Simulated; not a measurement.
Computed results, one entry a study.

```
! title: 3-layer 1T-SnSSe (AA) in a perpendicular field
! method: plane-wave DFT, PBE-D3(BJ), built-in PAW (and 2 further levels or steps)
! program: unnamed code
! settings of one run: cutoff 420 eV, 12×12×1 k-mesh, smearing width 0.02585 eV, 3 layers, stack 3-layer 1T-SnSSe (AA)
! cost: 11 runs, 8.7 min in all on 4 threads of Intel Xeon Platinum 8488C (Sapphire Rapids), shared host (the runs of this entry)
! notes: The program’s warnings: xc potential rough in thin density. Semilocal functionals give gaps that are too small, and excitons are not included. Spin-orbit coupling is left out, which matters for the bands of elements this heavy.
! gap without field: 0.637 eV
! ionisation energy, upper face: 6.38 eV
! electron affinity, upper face: 5.74 eV
! step between the vacuum levels: 0.711 eV
! equivalent conductor thickness, atoms held: 15.6 Å
! equivalent conductor thickness, atoms relaxed: 15.8 Å
CELL_PARAMETERS angstrom
3.75137 0.00000 0.00000
-1.87568 3.24878 0.00000
0.00000 0.00000 32.90167
ATOMIC_POSITIONS crystal
Se 0.66667 0.33333 0.27354
Sn 0.00000 0.00000 0.32270
S 0.33333 0.66667 0.36710
Se 0.66667 0.33333 0.45332
Sn 0.00000 0.00000 0.50237
S 0.33333 0.66667 0.54675
Se 0.66667 0.33333 0.63295
Sn 0.00000 0.00000 0.68206
S 0.33333 0.66667 0.72646
```

[Logs are printed without paths, hosts, clocks, repeated set-up lines and the standing remarks that a program may print on its own settings, such as how far it seeks lower states.]

[Hosts, paths, dates, database ids (printed as entryN), source tags and the programs' standing remarks are cut or masked in the printed files.]

[Maps of the electrostatic potential energy from the program leave out the sawtooth potential of an applied field or a dipole correction, so their vacuum need not be flat; planar profiles and work functions include it.]
